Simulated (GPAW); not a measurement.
# Calculated records

### ethene-1,2-dithiol between two Pd chains: transmission at several levels

The cell holds 20 atoms: 14 Pd, 2 S, 2 H and 2 C. Cell: a = 9.491 Å, b = 9.000 Å, c = 40.821 Å, α = 90.0°, β = 90.0°, γ = 90.0°. Regions: left lead, 7 atoms (7 Pd); channel, 6 atoms (2 S, 2 H and 2 C); right lead, 7 atoms (7 Pd). Vacuum lies along a and b. The structure is stacked along c, and the current runs across the ab planes.

```yaml
method: GPAW LCAO, PAW setups; Landauer transmission from Green's functions with principal layers (ASE), zero bias (and 1 further level or step)
program: GPAW 26.7.0
settings_of_one_run: DZP basis, PBE, grid spacing 0.2 Å, smearing width 0.1 eV, energies (-2, 2, 0.05) eV, broadening 0.0001 eV, 1×1×2 SCF mesh, 9 k-points along the leads, period 12.5 Å, temperature 77 K, bias (0.1, 0.2, 0.5, 1, 1.5, 2) V
cost: 6 runs, 14 min in all on 1 thread of Arm Neoverse V2, shared host (the runs of this entry)
notes: The geometry was built from estimated bond lengths and not relaxed, so the numbers describe this model structure. The run had no spin polarisation, so a magnetic state, which chains and small molecules with open shells often have, wasn’t tested. Semilocal functionals put molecular levels too near the Fermi level, so such conductances usually come out too high, and chain electrodes have a sharper density of states than real ones. The currents use the zero-bias T(E) throughout, which holds only while the bias is small against the distance to the nearest feature.
conductance: 0.640 G₀
transmission_at_the_fermi_level_mean_of_the_spins: 0.647
thermopower: 6.70 μV/K
```

In the dzp basis the junction conducts 0.640 G₀ at 77 K, with T = 0.647 a spin at the Fermi level; no smaller basis tried comes within 10 % of that conductance. At the Fermi level the three most open eigenchannels pass 0.44, 0.15 and 0.056.

[Logs are printed without paths, hosts, clocks, repeated set-up lines and the standing remarks that a program may print on its own settings, such as how far it seeks lower states.]

[Hosts, paths, dates, database ids (printed as entryN), source tags and the programs' standing remarks are cut or masked in the printed files.]
